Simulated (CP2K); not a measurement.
Consider isoxazole at its PBE geometry (Å).

```xyz
8

C     0.0864    0.7109   -0.3211
C    -1.0872    0.1171    0.0397
O    -0.8536   -1.1115    0.5610
N     0.5416   -1.3543    0.5499
C     1.0667   -0.2615    0.0254
H     0.2290    1.6895   -0.7620
H    -2.1289    0.4172   -0.0030
H     2.1460   -0.2074   -0.0898
```

Method: CP2K XAS_TDP, all-electron GAPW, PBEh(45%), aug-cc-pVDZ, TDA, GW2X-corrected core level, no relativity.

Q: Where do the N K-edge lines lie, and how strong are they?

Leading lines: N4 401.21 eV. The leading line of an atom is its first one with 35 % of the strongest within 2.5 eV of its lowest line over the strength cut. Core ionisation energies at this level: N4 407.16 eV.

The first six lines of each atom with a strength over 0.0015:

| atom | energy (eV) | states | strength, one atom | above the computed threshold |
| --- | --- | --- | --- | --- |
| N4 (bonded to C and O) | 401.21 | 1 | 0.0496 |  |
|  | 403.36 | 1 | 0.0674 |  |
|  | 405.91 | 1 | 0.0020 |  |
|  | 407.47 | 1 | 0.0032 | yes |
|  | 408.59 | 2 | 0.0032 | yes |
|  | 408.67 | 1 | 0.0031 | yes |

Lines are vertical, at one geometry, with no vibrational structure. GW2X ionisation energies and lines can be off by 1 to 2 eV either way, and a good line position may hide errors that cancel. These values hold no scalar relativity, about 0.2 eV for N 1s. Rydberg lines, and the discretised continuum above threshold, depend on the basis and the box.

Run time: 17 s on 2 threads of Arm Neoverse V1, shared host (CP2K, core-level spectrum, PBEh(45%), all-electron, C3H3NO, 8 atoms, basis aug-cc-pVDZ).

[Banner, clock and machine lines of the logs are left out without a mark of their own.]

[Logs are printed without paths, hosts, clocks, repeated set-up lines and the standing remarks that a program may print on its own settings, such as how far it seeks lower states.]

[Hosts, paths, dates, database ids (printed as entryN), source tags and the programs' standing remarks are cut or masked in the printed files.]
